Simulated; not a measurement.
# GaAs(1−x)Sb(x) (zinc blende start): ordered cells across the composition range

Aim: how do volume and zone-centre modes change with x in GaAs(1−x)Sb(x) (zinc blende start)?

Main program and level: unnamed code; DFT LDA, scalar-relativistic, plane waves, PAW; PAW set soft_1.

Report form: the programs' logs are mostly left out.

### Step 1. Set-up

The structure is cubic, space group F-43m (No. 216). The conventional cell has a = 5.650 Å, b = 5.650 Å, c = 5.650 Å, α = 90.00°, β = 90.00°, γ = 90.00°. Nearest to Ga lie 4 As at 2.45 Å. As has 4 Ga at 2.45 Å nearest. Farther neighbours are not listed.

### Step 2. First relaxation: x = 0

The cell for x = 0 and its atoms are relaxed from a typed start.

Input file input.yaml:

```yaml
crystal:
  lattice:
    - [5.65, 0.0, 0.0]
    - [0.0, 5.65, 0.0]
    - [0.0, 0.0, 5.65]
  atoms:
    - { symbol: Ga, position: [0.0, 0.0, 0.0] }
    - { symbol: Ga, position: [0.5, 0.5, 0.0] }
    - { symbol: Ga, position: [0.5, 0.0, 0.5] }
    - { symbol: Ga, position: [0.0, 0.5, 0.5] }
    - { symbol: As, position: [0.25, 0.25, 0.25] }
    - { symbol: As, position: [0.75, 0.75, 0.25] }
    - { symbol: As, position: [0.75, 0.25, 0.75] }
    - { symbol: As, position: [0.25, 0.75, 0.75] }
kpoints:
  mp_grid: { grid: [6, 6, 6], shift: [0.5, 0.5, 0.5] }
hamiltonian:
  xc: lda
  pseudopotentials: { kind: paw, paw: { folder: soft_1 }, xc_functional: pbe }
scf:
  occupations: { method: gaussian, width: 0.02 }
output:
  forces: true
  stress: true
  eigenvalues: true
relax:
  adjacent_minimum: "off"
  f_tol: 0.004
  max_steps: 80
  cell: { stress_tol: 0.04 }
```

Command:

```sh
dft run input.yaml --threads 4 --pin off --max-ram 16384MiB --backend cpu --events-out ev --progress --plain --runs-dir out
```

Run time: 13 s. Hardware: 4 threads of Arm Neoverse V2, shared host; peak memory 0.56 GiB.

Relaxation path:

```tsv
step	energy less that of the first step (eV)	largest force component (eV/Å)	pressure (GPa)	volume (Å³)
1	0.0000	0.0000	-1.74	180.36
2	-0.0249	0.0000	-0.23	176.48
3	-0.0253	0.0000	0.01	175.91
4*	-0.0246	0.0000	0.01	175.91
```

Relaxation steps marked * repeat the geometry before them on a plane-wave basis chosen anew for their cell, so energy and pressure can jump there.

The run keeps the 96 symmetry operations that it works with, so distortions that break them were not tested.

```tsv
conventional cell, symmetrised	before	after	change
a (Å)	5.650	5.603	-0.8 %
b (Å)	5.650	5.603	-0.8 %
c (Å)	5.650	5.603	-0.8 %
volume (Å³/atom)	22.55	21.99	-2.5 %
```

This step gave:

```
pressure          : 0.009979 GPa
gap on the k-mesh : 1.103 eV
volume per atom   : 21.99 Å³
```

The relaxation ends at 21.99 Å³/atom.

The cell shrank by 2.5 % in volume.

### Step 3. A member of the series: x = 0

The relaxation for x = 0 is finished with tight tolerances.

input.yaml, the sections that differ from step 2:

```yaml
crystal:
  lattice:
    - [5.6031254, 0.0, 0.0]
    - [0.0, 5.6031254, 0.0]
    - [0.0, 0.0, 5.6031254]
  atoms:
    - { symbol: Ga, position: [0.0, 0.0, 0.0] }
    - { symbol: Ga, position: [0.5, 0.5, 0.0] }
    - { symbol: Ga, position: [0.5, 0.0, 0.5] }
    - { symbol: Ga, position: [0.0, 0.5, 0.5] }
    - { symbol: As, position: [0.25, 0.25, 0.25] }
    - { symbol: As, position: [0.75, 0.75, 0.25] }
    - { symbol: As, position: [0.75, 0.25, 0.75] }
    - { symbol: As, position: [0.25, 0.75, 0.75] }
scf:
  occupations: { method: fixed }
relax:
  adjacent_minimum: "off"
  f_tol: 0.001
  max_steps: 60
  cell: { stress_tol: 0.01 }
# kpoints, hamiltonian, output: as in step 2
```

It took 9.5 s on 4 threads; peak memory 0.54 GiB.

Little changed from the start: no atom moved by 0.005 Å and no cell edge by 0.1 %.

The forces vanish by symmetry.

### Step 4. Zone-centre modes of the member: x = 0

The zone-centre modes follow for x = 0. This cell is a multiple of the primitive cell of the parent lattice, whose zone-edge modes fold onto its centre.

input.yaml, the sections that differ from step 3:

```yaml
crystal:
  lattice:
    - [5.6033405074, 0.0, 0.0]
    - [0.0, 5.6033405074, 0.0]
    - [0.0, 0.0, 5.6033405074]
  atoms:
    - { symbol: Ga, position: [0.0, 0.0, 0.0] }
    - { symbol: Ga, position: [0.5, 0.5, 0.0] }
    - { symbol: Ga, position: [0.5, 0.0, 0.5] }
    - { symbol: Ga, position: [0.0, 0.5, 0.5] }
    - { symbol: As, position: [0.25, 0.25, 0.25] }
    - { symbol: As, position: [0.75, 0.75, 0.25] }
    - { symbol: As, position: [0.75, 0.25, 0.75] }
    - { symbol: As, position: [0.25, 0.75, 0.75] }
output:
  eigenvalues: true
phonons:
  method: dfpt
# kpoints, hamiltonian, scf: as in step 3
# relax: removed
```

Elapsed: 77 s, on 4 threads; peak memory 2.5 GiB.

Numbers from this step:

* sum-rule residual before enforcement: 6.84e-5 eV/Å²
* highest mode at the zone centre of this cell (no LO-TO term): 268.7 cm⁻¹
* lowest mode at the zone centre of this cell, translations apart: 75.38 cm⁻¹

Without the LO-TO term. Patterns of degenerate modes are one choice out of their space. The modes at Γ (shares of kinetic energy by element, %):

```tsv
mode	frequency (cm⁻¹)	Ga %	As %
1	0.0	48	52
2	0.0	48	52
3	0.0	48	52
4	75.4	56	44
5	75.4	56	44
6	75.4	56	44
7	75.4	56	44
8	75.4	56	44
9	75.4	56	44
10	220.8	0	100
11	220.8	0	100
12	220.8	0	100
13	236.0	100	0
14	236.0	100	0
15	236.0	100	0
16	253.6	44	56
17	253.6	44	56
18	253.6	44	56
19	253.6	44	56
20	253.6	44	56
21	253.6	44	56
22	268.7	52	48
23	268.7	52	48
24	268.7	52	48
```

Displacements in mode 8 (75.4 cm⁻¹), the largest set to 1:
```
Ga1  1.00  0.14 -0.02
Ga2 -0.11 -0.03  0.02
Ga3  0.11 -0.14  0.08
Ga4 -1.00  0.03 -0.08
As5  0.07  0.33  0.55
As6  0.02  0.42 -0.55
As7 -0.02 -0.33  0.40
As8 -0.07 -0.42 -0.40
```

Displacements in mode 11 (220.8 cm⁻¹), the largest set to 1:
```
Ga1  0.00  0.00  0.00
Ga2  0.00  0.00  0.00
Ga3  0.00  0.00  0.00
Ga4  0.00  0.00  0.00
As5  1.00 -0.65  0.31
As6 -1.00  0.65  0.31
As7 -1.00 -0.65 -0.31
As8  1.00  0.65 -0.31
```

Without the field, and with the three translations set apart, the lowest mode of the cell is real, 75.4 cm⁻¹, and the highest lies at 268.7 cm⁻¹.

### Step 5. First relaxation: x = 1

The cell for x = 1 and its atoms are relaxed from a typed start.

System of this step: GaSb. It takes space group F-43m (No. 216, cubic). The conventional cell has a = 6.100 Å, b = 6.100 Å, c = 6.100 Å, α = 90.00°, β = 90.00°, γ = 90.00°. Nearest to Ga lie 4 Sb at 2.64 Å. Sb has 4 Ga at 2.64 Å nearest. Farther neighbours are not listed.

Input file input.yaml:

```yaml
crystal:
  lattice:
    - [6.1, 0.0, 0.0]
    - [0.0, 6.1, 0.0]
    - [0.0, 0.0, 6.1]
  atoms:
    - { symbol: Ga, position: [0.0, 0.0, 0.0] }
    - { symbol: Ga, position: [0.5, 0.5, 0.0] }
    - { symbol: Ga, position: [0.5, 0.0, 0.5] }
    - { symbol: Ga, position: [0.0, 0.5, 0.5] }
    - { symbol: Sb, position: [0.25, 0.25, 0.25] }
    - { symbol: Sb, position: [0.75, 0.75, 0.25] }
    - { symbol: Sb, position: [0.75, 0.25, 0.75] }
    - { symbol: Sb, position: [0.25, 0.75, 0.75] }
kpoints:
  mp_grid: { grid: [6, 6, 6], shift: [0.5, 0.5, 0.5] }
hamiltonian:
  xc: lda
  pseudopotentials: { kind: paw, paw: { folder: soft_1 }, xc_functional: pbe }
scf:
  occupations: { method: gaussian, width: 0.02 }
output:
  forces: true
  stress: true
  eigenvalues: true
relax:
  adjacent_minimum: "off"
  f_tol: 0.004
  max_steps: 80
  cell: { stress_tol: 0.04 }
```

The job ended after 16 s (4 threads; peak memory 0.63 GiB; 63 s of CPU time).

The steps of the relaxation:

```tsv
step	energy less that of the first step (eV)	largest force component (eV/Å)	pressure (GPa)	volume (Å³)
1	0.0000	0.0000	-1.33	226.98
2	-0.0183	0.0000	0.76	218.41
3	-0.0247	0.0000	-0.04	221.45
4*	-0.0241	0.0000	-0.04	221.45
```

Relaxation steps marked * repeat the geometry before them on a plane-wave basis chosen anew for their cell, so energy and pressure can jump there.

Forces are held to the 96 operations that the run works with; a distortion that breaks them can't arise in this run.

```tsv
conventional cell, symmetrised	before	after	change
a (Å)	6.100	6.050	-0.8 %
b (Å)	6.100	6.050	-0.8 %
c (Å)	6.100	6.050	-0.8 %
volume (Å³/atom)	28.37	27.68	-2.4 %
```

Final coordinates:

```cif
data_structure
_symmetry_space_group_name_H-M 'P 1'
_symmetry_Int_Tables_number 1
_cell_length_a 6.0500
_cell_length_b 6.0500
_cell_length_c 6.0500
_cell_angle_alpha 90.000
_cell_angle_beta 90.000
_cell_angle_gamma 90.000
_cell_volume 221.45
loop_
_atom_site_label
_atom_site_type_symbol
_atom_site_fract_x
_atom_site_fract_y
_atom_site_fract_z
_atom_site_occupancy
Ga1 Ga 0.00000 0.00000 0.00000 1
Ga2 Ga 0.50000 0.50000 0.00000 1
Ga3 Ga 0.50000 0.00000 0.50000 1
Ga4 Ga 0.00000 0.50000 0.50000 1
Sb5 Sb 0.25000 0.25000 0.25000 1
Sb6 Sb 0.75000 0.75000 0.25000 1
Sb7 Sb 0.75000 0.25000 0.75000 1
Sb8 Sb 0.25000 0.75000 0.75000 1
```

The relaxation ends at 27.68 Å³/atom.

### Step 6. A member of the series: x = 1

The relaxation for x = 1 is finished with tight tolerances.

input.yaml, the sections that differ from step 5:

```yaml
crystal:
  lattice:
    - [6.0500228877, 0.0, 0.0]
    - [0.0, 6.0500228877, 0.0]
    - [0.0, 0.0, 6.0500228877]
  atoms:
    - { symbol: Ga, position: [0.0, 0.0, 0.0] }
    - { symbol: Ga, position: [0.5, 0.5, 0.0] }
    - { symbol: Ga, position: [0.5, 0.0, 0.5] }
    - { symbol: Ga, position: [0.0, 0.5, 0.5] }
    - { symbol: Sb, position: [0.25, 0.25, 0.25] }
    - { symbol: Sb, position: [0.75, 0.75, 0.25] }
    - { symbol: Sb, position: [0.75, 0.25, 0.75] }
    - { symbol: Sb, position: [0.25, 0.75, 0.75] }
scf:
  occupations: { method: fixed }
relax:
  adjacent_minimum: "off"
  f_tol: 0.001
  max_steps: 60
  cell: { stress_tol: 0.01 }
# kpoints, hamiltonian, output: as in step 5
```

It took 16 s on 4 threads; peak memory 0.62 GiB; 61 s of CPU time.

Little changed from the start: no atom moved by 0.005 Å and no cell edge by 0.1 %.

The forces vanish by symmetry.

### Step 7. Modes of this member: x = 1

The zone-centre modes follow for x = 1. This cell is a multiple of the primitive cell of the parent lattice, whose zone-edge modes fold onto its centre.

input.yaml, the sections that differ from step 6:

```yaml
crystal:
  lattice:
    - [6.0487231538, 0.0, 0.0]
    - [0.0, 6.0487231538, 0.0]
    - [0.0, 0.0, 6.0487231538]
  atoms:
    - { symbol: Ga, position: [0.0, 0.0, 0.0] }
    - { symbol: Ga, position: [0.5, 0.5, 0.0] }
    - { symbol: Ga, position: [0.5, 0.0, 0.5] }
    - { symbol: Ga, position: [0.0, 0.5, 0.5] }
    - { symbol: Sb, position: [0.25, 0.25, 0.25] }
    - { symbol: Sb, position: [0.75, 0.75, 0.25] }
    - { symbol: Sb, position: [0.75, 0.25, 0.75] }
    - { symbol: Sb, position: [0.25, 0.75, 0.75] }
output:
  eigenvalues: true
phonons:
  method: dfpt
# kpoints, hamiltonian, scf: as in step 6
# relax: removed
```

The job ended after 100 s (4 threads; peak memory 3 GiB; 6.5 min of CPU time).

Without the LO-TO term. Patterns of degenerate modes are one choice out of their space. Modes at Γ, with each element's share of the kinetic energy:

```tsv
mode	frequency (cm⁻¹)	Ga %	Sb %
1	0.0	36	64
2	0.0	36	64
3	0.0	36	64
4	53.1	41	59
5	53.1	41	59
6	53.1	41	59
7	53.1	41	59
8	53.1	41	59
9	53.1	41	59
10	159.8	0	100
11	159.8	0	100
12	159.8	0	100
13	207.9	100	0
14	207.9	100	0
15	207.9	100	0
16	209.8	59	41
17	209.8	59	41
18	209.8	59	41
19	209.8	59	41
20	209.8	59	41
21	209.8	59	41
22	226.1	64	36
23	226.1	64	36
24	226.1	64	36
```

Displacements in mode 9 (53.1 cm⁻¹), the largest set to 1:
```
Ga1 -0.07  0.08  1.00
Ga2  0.06 -0.63 -1.00
Ga3 -0.06 -0.08 -0.93
Ga4  0.07  0.63  0.93
Sb5 -0.22  0.87  0.27
Sb6 -0.28 -0.88 -0.27
Sb7  0.28 -0.87 -0.38
Sb8  0.22  0.88  0.38
```

Displacements in mode 17 (209.8 cm⁻¹), the largest set to 1:
```
Ga1 -0.03  1.00  0.06
Ga2  0.67 -0.74 -0.06
Ga3 -0.67 -1.00  1.00
Ga4  0.03  0.74 -1.00
Sb5 -0.42  0.09 -0.33
Sb6  0.26 -0.50  0.33
Sb7 -0.26 -0.09  0.77
Sb8  0.42  0.50 -0.77
```

Without the field, and with the three translations set apart, the lowest mode of the cell is real, 53.1 cm⁻¹, and the highest lies at 226.1 cm⁻¹.

### Step 8. First relaxation: x = 0.75

The cell for x = 0.75 and its atoms are relaxed from a typed start.

System of this step: Ga4Sb3As. The structure is cubic, space group P-43m (No. 215). Conventional cell: a = 5.987 Å, b = 5.987 Å, c = 5.987 Å, α = 90.00°, β = 90.00°, γ = 90.00°. Ga has 3 Sb at 2.59 Å and 1 As at 2.59 Å nearest. As has 4 Ga at 2.59 Å nearest. Sb has 4 Ga at 2.59 Å nearest. Farther neighbours are not listed.

Input file input.yaml:

```yaml
crystal:
  lattice:
    - [5.9875, 0.0, 0.0]
    - [0.0, 5.9875, 0.0]
    - [0.0, 0.0, 5.9875]
  atoms:
    - { symbol: Ga, position: [0.0, 0.0, 0.0] }
    - { symbol: Ga, position: [0.5, 0.5, 0.0] }
    - { symbol: Ga, position: [0.5, 0.0, 0.5] }
    - { symbol: Ga, position: [0.0, 0.5, 0.5] }
    - { symbol: As, position: [0.25, 0.75, 0.75] }
    - { symbol: Sb, position: [0.25, 0.25, 0.25] }
    - { symbol: Sb, position: [0.75, 0.75, 0.25] }
    - { symbol: Sb, position: [0.75, 0.25, 0.75] }
kpoints:
  mp_grid: { grid: [6, 6, 6], shift: [0.5, 0.5, 0.5] }
hamiltonian:
  xc: lda
  pseudopotentials: { kind: paw, paw: { folder: soft_1 }, xc_functional: pbe }
scf:
  occupations: { method: gaussian, width: 0.02 }
output:
  forces: true
  stress: true
  eigenvalues: true
relax:
  adjacent_minimum: "off"
  f_tol: 0.004
  max_steps: 80
  cell: { stress_tol: 0.04 }
```

Elapsed: 21 s, on 4 threads; peak memory 0.65 GiB.

Step by step:

```tsv
step	energy less that of the first step (eV)	largest force component (eV/Å)	pressure (GPa)	volume (Å³)
1	0.0000	0.5048	-0.96	214.65
2	-0.1320	0.3275	-0.12	209.85
3	-0.1859	0.0346	-0.11	210.00
4	-0.1868	0.0022	-0.02	209.64
5*	-0.1862	0.0022	-0.02	209.64
```

Relaxation steps marked * repeat the geometry before them on a plane-wave basis chosen anew for their cell, so energy and pressure can jump there.

Forces are held to the 24 operations that the run works with; a distortion that breaks them can't arise in this run.

```tsv
conventional cell, symmetrised	before	after	change
a (Å)	5.987	5.940	-0.8 %
b (Å)	5.987	5.940	-0.8 %
c (Å)	5.987	5.940	-0.8 %
volume (Å³/atom)	26.83	26.20	-2.3 %
```

The atoms that moved most (Å, as changes of fractional coordinates times the final cell):

```tsv
atom	dx	dy	dz	length
Ga4	0.053	0.053	0.053	0.092
Ga3	-0.053	-0.053	0.053	0.092
Ga2	-0.053	0.053	-0.053	0.092
Ga1	0.053	-0.053	-0.053	0.092
```

The relaxation ends at 26.20 Å³/atom.

### Step 9. A member of the series: x = 0.75

The relaxation for x = 0.75 is finished with tight tolerances.

input.yaml, the sections that differ from step 8:

```yaml
crystal:
  lattice:
    - [5.9404966823, 0.0, 0.0]
    - [0.0, 5.9404966823, 0.0]
    - [0.0, 0.0, 5.9404966823]
  atoms:
    - { symbol: Ga, position: [0.0089305163, -0.0089305163, -0.0089305163] }
    - { symbol: Ga, position: [0.4910694837, 0.5089305163, -0.0089305163] }
    - { symbol: Ga, position: [0.4910694837, -0.0089305163, 0.5089305163] }
    - { symbol: Ga, position: [0.0089305163, 0.5089305163, 0.5089305163] }
    - { symbol: As, position: [0.25, 0.75, 0.75] }
    - { symbol: Sb, position: [0.25, 0.25, 0.25] }
    - { symbol: Sb, position: [0.75, 0.75, 0.25] }
    - { symbol: Sb, position: [0.75, 0.25, 0.75] }
scf:
  occupations: { method: fixed }
relax:
  adjacent_minimum: "off"
  f_tol: 0.001
  max_steps: 60
  cell: { stress_tol: 0.01 }
# kpoints, hamiltonian, output: as in step 8
```

Elapsed: 12 s, on 4 threads; peak memory 0.62 GiB.

Little changed from the start: no atom moved by 0.005 Å and no cell edge by 0.1 %.

The largest force component left is 0.14 meV/Å.

### Step 10. Modes of this member: x = 0.75

The zone-centre modes follow for x = 0.75. This cell is a multiple of the primitive cell of the parent lattice, whose zone-edge modes fold onto its centre.

input.yaml, the sections that differ from step 9:

```yaml
crystal:
  lattice:
    - [5.9397657939, 0.0, 0.0]
    - [0.0, 5.9397657939, 0.0]
    - [0.0, 0.0, 5.9397657939]
  atoms:
    - { symbol: Ga, position: [0.0089638887, -0.0089638887, -0.0089638887] }
    - { symbol: Ga, position: [0.4910361113, 0.5089638887, -0.0089638887] }
    - { symbol: Ga, position: [0.4910361113, -0.0089638887, 0.5089638887] }
    - { symbol: Ga, position: [0.0089638887, 0.5089638887, 0.5089638887] }
    - { symbol: As, position: [0.25, 0.75, 0.75] }
    - { symbol: Sb, position: [0.25, 0.25, 0.25] }
    - { symbol: Sb, position: [0.75, 0.75, 0.25] }
    - { symbol: Sb, position: [0.75, 0.25, 0.75] }
output:
  eigenvalues: true
phonons:
  method: dfpt
# kpoints, hamiltonian, scf: as in step 9
# relax: removed
```

Elapsed: 4 min, on 4 threads; peak memory 4.6 GiB; 16 min of CPU time.

Without the LO-TO term. Patterns of degenerate modes are one choice out of their space. The modes at Γ (shares of kinetic energy by element, %):

```tsv
mode	frequency (cm⁻¹)	Ga %	As %	Sb %
1	0.0	39	10	51
2	0.0	39	10	51
3	0.0	39	10	51
4	56.2	41	0	59
5	56.2	41	0	59
6	56.2	41	0	59
7	58.0	47	19	34
8	58.0	47	19	34
9	58.0	47	19	34
10	172.7	5	21	74
11	172.7	5	21	74
12	172.7	5	21	74
13	207.5	100	0	0
14	215.2	59	0	41
15	215.2	59	0	41
16	215.2	59	0	41
17	216.2	100	0	0
18	216.2	100	0	0
19	219.4	55	17	28
20	219.4	55	17	28
21	219.4	55	17	28
22	237.4	54	33	13
23	237.4	54	33	13
24	237.4	54	33	13
```

Without the field, and with the three translations set apart, the lowest mode of the cell is real, 56.2 cm⁻¹, and the highest lies at 237.4 cm⁻¹.

Between step 4 and this run (Ga4Sb3As and x 0.75) the value for the highest mode at the zone centre of this cell (no LO-TO term) moves from 269 cm⁻¹ to 237 cm⁻¹ (-12 %).

### Step 11. All members side by side

The members are set side by side, also those not shown above.

One ordering for each x; the mixing energy is counted from the straight line between the two end members. Cells along the composition range:

```tsv
x	space group	mixing energy (meV/atom)	volume (Å³/atom)	first cell vector (Å)	third cell vector (Å)
0	F-43m	0	21.99	5.603	5.603
0.25	P-43m	25.88	23.37	5.718	5.718
0.75	P-43m	22.35	26.2	5.94	5.94
1	F-43m	0	27.66	6.049	6.049
```

Levels at the zone centre of the cell, translations apart; modes folded in from the zone edge are among them, so a column need not follow one mode. Zone-centre values along the composition range:

```tsv
x	lowest level (cm⁻¹)	highest level (cm⁻¹)
0	75.38	268.7
0.25	66.38	256.4
0.75	56.2	237.4
1	53.08	226.1
```

### Step 12. Outcome

* members: 4
* highest level (no LO-TO term), x = 0: 268.7 cm⁻¹
* highest level (no LO-TO term), x = 1: 226.1 cm⁻¹

**Reading.** The volume departs from the straight line between the end members by at most -0.19 %, at x = 0.75. The mixing energy is largest in size at x = 0.25, +25.9 meV/atom, so these ordered cells lie above the separated end members at zero temperature. The steps in x are uneven, as some compositions were not run. A cell of 8 atoms repeats one ordering, while a real alloy is disordered, so its lines broaden and gaps and mixing energies differ. These are harmonic frequencies at zero temperature: anharmonic shifts, linewidths and thermal expansion are left out. The PAW files were made for PBE; the program adapts parts of them to the functional of the run, but their partial waves stay those of PBE, an approximation that was not tested in this session. The k mesh is shifted off Γ, so the gap on the mesh misses a band edge that lies there.

[Logs are printed without paths, hosts, clocks, repeated set-up lines and the standing remarks that a program may print on its own settings, such as how far it seeks lower states.]

[Hosts, paths, dates, database ids (printed as entryN), source tags and the programs' standing remarks are cut or masked in the printed files.]
